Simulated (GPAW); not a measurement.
**STM contrast on Hf2NOS MXene monolayer**

What would a tunnelling microscope show on Hf2NOS MXene monolayer?

Calculated with GPAW 26.7.0; GPAW, PAW setups; layer in a repeated cell with vacuum, relaxation of atoms and in-plane cell, in the first sound run; inputs show where later runs differ.

This is a report of a sequence of runs, with most program output left out.

## Step 1: The starting structure

The cell holds 5 atoms: 1 S, 2 Hf, 1 N and 1 O. Cell: a = 3.217 Å, b = 3.217 Å, c = 23.637 Å, α = 90.0°, β = 90.0°, γ = 120.0°. Vacuum lies along c.

## Step 2: Relaxing the atoms

Forces are removed first; all later runs use this geometry.

The input, run.py:

```python
import json
import numpy as np
from ase import Atoms
from ase.filters import FrechetCellFilter
from ase.optimize import BFGS
from gpaw import GPAW, PW

slab = Atoms(
    ['S', 'Hf', 'N', 'Hf', 'O'],
    positions=[
        [-0.00000, 1.85762, 9.00000],
        [1.60875, 0.92881, 10.85468],
        [0.00000, 0.00000, 12.12422],
        [-0.00000, 1.85762, 13.39376],
        [1.60875, 0.92881, 14.63653]],
    cell=[[3.2175, 0.0, 0.0], [-1.60875, 2.78644, 0.0], [0.0, 0.0, 23.6365]],
    pbc=[True, True, True])

slab.calc = GPAW(mode=PW(600), xc='PBE', kpts={'size': (12, 12, 1), 'gamma': True},
                 occupations={'name': 'fermi-dirac', 'width': 0.05}, nbands='160%',
                 convergence={'density': 1e-05}, maxiter=200,
                 symmetry={'tolerance': 1e-3}, txt='slab.txt')
result = {}
# The in-plane cell is free; stress needs a cell that repeats along all three vectors
path = []
opt = BFGS(FrechetCellFilter(slab, mask=[1, 1, 0, 0, 0, 1]), maxstep=0.2)
opt.attach(lambda: path.append((slab.get_potential_energy(), slab.positions.tolist(), slab.get_forces().tolist())))
result['relaxed'] = bool(opt.run(fmax=0.02, steps=45))
result['path'] = path
result['cell'] = slab.cell.tolist()
print('in-plane lattice', slab.cell.cellpar().round(4)[[0, 1, 5]])
energy = slab.get_potential_energy()
fermi = slab.calc.get_fermi_level()
v = slab.calc.get_electrostatic_potential().mean((0, 1)) - fermi
n = slab.calc.get_pseudo_density().mean((0, 1))
L = slab.cell[2, 2]
z = np.arange(len(v)) * L / len(v)
low, high = slab.positions[:, 2].min(), slab.positions[:, 2].max()
below, above = np.interp([low - 6.8, high + 6.8], z, v)
slopes = [np.interp(x, z, np.gradient(v, z)) for x in (low - 6.8, high + 6.8)]
eps = np.array([[slab.calc.get_eigenvalues(k, s) for k in range(len(slab.calc.get_ibz_k_points()))]
                for s in range(slab.calc.get_number_of_spins())]) - fermi
top, bottom = eps[eps < 0].max(), eps[eps > 0].min()
dipole = slab.get_dipole_moment()[2]
print(f'energy {energy:.4f} eV, Fermi level {fermi:.4f} eV, dipole {dipole:.5f} e A')
print(f'potential 6.8 A off the faces, from the Fermi level: lower {below:.4f} eV, upper {above:.4f} eV')
print(f'slope of the potential there: lower {slopes[0]:.5f}, upper {slopes[1]:.5f} eV/A')
print(f'nearest levels on the mesh: {top:.4f} and {bottom:.4f} eV')
print('magnetic moment', round(slab.get_magnetic_moment(), 3))
result.update(energy=energy, fermi=fermi, dipole=dipole, below=below, above=above, slopes=slopes, edges=[top, bottom],
              z=z.tolist(), v=v.tolist(), n=n.tolist(), positions=slab.positions.tolist(),
              forces=slab.get_forces(apply_constraint=False).tolist(), moments=slab.get_magnetic_moments().tolist())
json.dump(result, open('result.json', 'w'))
```

The run is started by

```sh
$ OMP_NUM_THREADS=1 OPENBLAS_NUM_THREADS=1 python run.py
```

Wall time 12 min (1 thread of INTEL XEON PLATINUM 8581C at 2.10GHz (Emerald Rapids), shared host); peak memory 0.51 GiB.

Numbers from this step:

```yaml
dipole_along_the_normal: 0.07046 e·Å
levels_nearest_the_fermi_level_on_the_mesh: -0.01876, 0.02100 eV from the Fermi level
```

The electrostatic potential energy of an electron (without an applied field's), less the Fermi level, planar mean oscillates, so the rows of the table below give means over windows of 1 Å about each position, cut where the curve ends. Its maxima inside the range that stand out by 2 % of the span (Å: eV): 9.9: -5.85, 11.7: -6.54, 12.6: -7.87. Its minima: 9.2: -17.3, 10.8: -22.1, 12.2: -12.5, 13.5: -22.9.

Electrostatic potential energy of an electron (without an applied field's), less the Fermi level, planar mean against z; means over each step:

```
z (Å)  electrostatic potential energy of an electron (without an applied field's), less the Fermi level, planar mean (eV)
    0                                                                                                                4.95
    1                                                                                                                4.99
    2                                                                                                                5.05
    3                                                                                                                5.11
    4                                                                                                                5.16
    5                                                                                                                5.22
    6                                                                                                                5.28
    7                                                                                                                5.28
    8                                                                                                                3.86
    9                                                                                                               -10.4
   10                                                                                                               -9.32
   11                                                                                                               -17.3
   12                                                                                                               -9.24
   13                                                                                                               -14.9
   14                                                                                                               -15.8
   15                                                                                                              -0.358
   16                                                                                                                4.34
   17                                                                                                                4.54
   18                                                                                                                4.60
   19                                                                                                                4.66
   20                                                                                                                4.72
   21                                                                                                                4.78
   22                                                                                                                4.84
   23                                                                                                                4.90
```

The pseudo valence density, planar mean oscillates, so the rows of the table below give means over windows of 1 Å about each position, cut where the curve ends. Its maxima inside the range that stand out by 2 % of the span (Å: e/Å³): 9.6: 0.477, 10.9: 1.10, 12.3: 0.647, 13.5: 1.15, 14.4: 0.884. Its minima: 10.0: 0.440, 11.6: 0.468, 12.8: 0.519, 14.0: 0.809.

Pseudo valence density, planar mean against z; means over each step:

z (Å), pseudo valence density, planar mean (e/Å³) and a bar:
```
        5       0.00 
        6       0.00 
        7       0.00 
        8       0.08 ###
        9       0.38 #############
       10       0.52 #################
       11       0.84 ############################
       12       0.58 ###################
       13       0.75 #########################
       14       0.90 ##############################
       15       0.31 ##########
       16       0.01 
       17       0.00 
       18       0.00
```

The relaxation lowered the energy of the cell by 0.930 eV (energies extrapolated to zero smearing; the optimiser's log prints free energies). The largest force left on a free atom is 0.016 eV/Å.

[end of part 1 of 2]

[Logs are printed without paths, hosts, clocks, repeated set-up lines and the standing remarks that a program may print on its own settings, such as how far it seeks lower states.]

[Hosts, paths, dates, database ids (printed as entryN), source tags and the programs' standing remarks are cut or masked in the printed files.]
